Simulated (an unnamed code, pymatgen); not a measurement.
# Re3P2N2: calculated diffraction lines

Space group C2/m (no. 12), a = 12.0967 Å, b = 2.9081 Å, c = 5.8456 Å, β = 116.50°.

| site | atom | x | y | z |
| --- | --- | --- | --- | --- |
| 2a | Re | 0 | 0 | 0 |
| 4i | Re | 0.7688 | 1/2 | 0.1989 |
| 4i | P | 0.8618 | 1/2 | 0.6663 |
| 4i | N | 0.6200 | 1/2 | 0.8385 |

A made-up structure: cell and coordinates come from a PBEsol relaxation of a made-up starting structure.

Predict the lines for neutrons of λ = 2.52 Å, 10° to 90° (the 25 strongest lines), with isotropic B of 0.89 Å² (Re), 1.41 Å² (P) and 1.95 Å² (N).

| 2θ (°) | d (Å) | I | hkl |
| --- | --- | --- | --- |
| 26.921 | 5.4129 | 20.8 | 200 |
| 27.873 | 5.2315 | 88.9 | 001 |
| 28.875 | 5.0536 | 7.9 | 2 0 -1 |
| 47.502 | 3.1284 | 21.4 | 201 |
| 49.412 | 3.0146 | 12.9 | 4 0 -1 |
| 51.121 | 2.9203 | 1.0 | 2 0 -2 |
| 53.313 | 2.8085 | 26.0 | 110 |
| 55.492 | 2.7065 | 0.2 | 400 |
| 57.592 | 2.6158 | 20.8 | 002 |
| 57.896 | 2.6032 | 43.1 | 1 1 -1 |
| 59.822 | 2.5268 | 12.0 | 4 0 -2 |
| 64.443 | 2.3631 | 33.8 | 111 |
| 65.495 | 2.3293 | 98.2 | 3 1 -1 |
| 67.622 | 2.2643 | 15.5 | 310 |
| 75.499 | 2.0581 | 1.8 | 401 |
| 76.500 | 2.0352 | 18.1 | 1 1 -2 |
| 76.852 | 2.0273 | 100.0 | 202 |
| 77.478 | 2.0135 | 13.5 | 3 1 -2 |
| 77.946 | 2.0033 | 0.5 | 6 0 -1 |
| 80.738 | 1.9453 | 45.5 | 6 0 -2 |
| 81.508 | 1.9301 | 17.5 | 2 0 -3 |
| 83.419 | 1.8937 | 77.7 | 311 |
| 85.333 | 1.8591 | 53.3 | 5 1 -1 |
| 88.090 | 1.8124 | 0.2 | 112 |
| 88.586 | 1.8043 | 0.4 | 600 |

The strongest lines are 202 at 76.85°, 3 1 -1 at 65.50° and 001 at 27.87°. Calculated with pymatgen: kinematic powder neutron diffraction, constant wavelength, bound coherent scattering lengths of natural elements, Lorentz factor 1/(sin² θ cos θ), nuclear scattering alone.

Intensity goes as |F|² × multiplicity × Lorentz factor, with F = Σ b exp(−B s²) × Σ exp 2πi(hx + ky + lz) over the elements, s = sin θ/λ (b in fm):

| hkl | s (Å⁻¹) | Re: b·T × phase sum | P: b·T × phase sum | N: b·T × phase sum | abs F | m | L | I |
| --- | --- | --- | --- | --- | --- | --- | --- | --- |
| 202 | 0.247 | 8.72 × (5.67) | 4.71 × (3.75) | 8.31 × (3.47) | 95.9 | 2 | 3.3 | 100.0 |
| 4 0 -1 | 0.166 | 8.98 × (4.85) | 4.93 × (0.77) | 8.87 × (-2.52) | 25.0 | 2 | 6.3 | 12.9 |
| 200 | 0.092 | 9.13 × (-1.89) | 5.07 × (-0.66) | 9.21 × (0.25) | 18.3 | 2 | 19.0 | 20.8 |

For 202, |F| is 92 % of what all atoms in phase would give; for 200 it is 16 %.

Measured cost of the runs behind these results (Re3P2N2), all on 4 threads of Arm Neoverse V2, shared host:

| program | run | level | atoms | k-mesh | cutoff | wall time |
| --- | --- | --- | --- | --- | --- | --- |
| pymatgen | neutron powder pattern | – | – | – | – | 1.3 s |
| unnamed code | cell relaxation | PBEsol | 7 | 10×10×5 | 420 eV | 80 s |

[A formula made up here can match a known compound.]
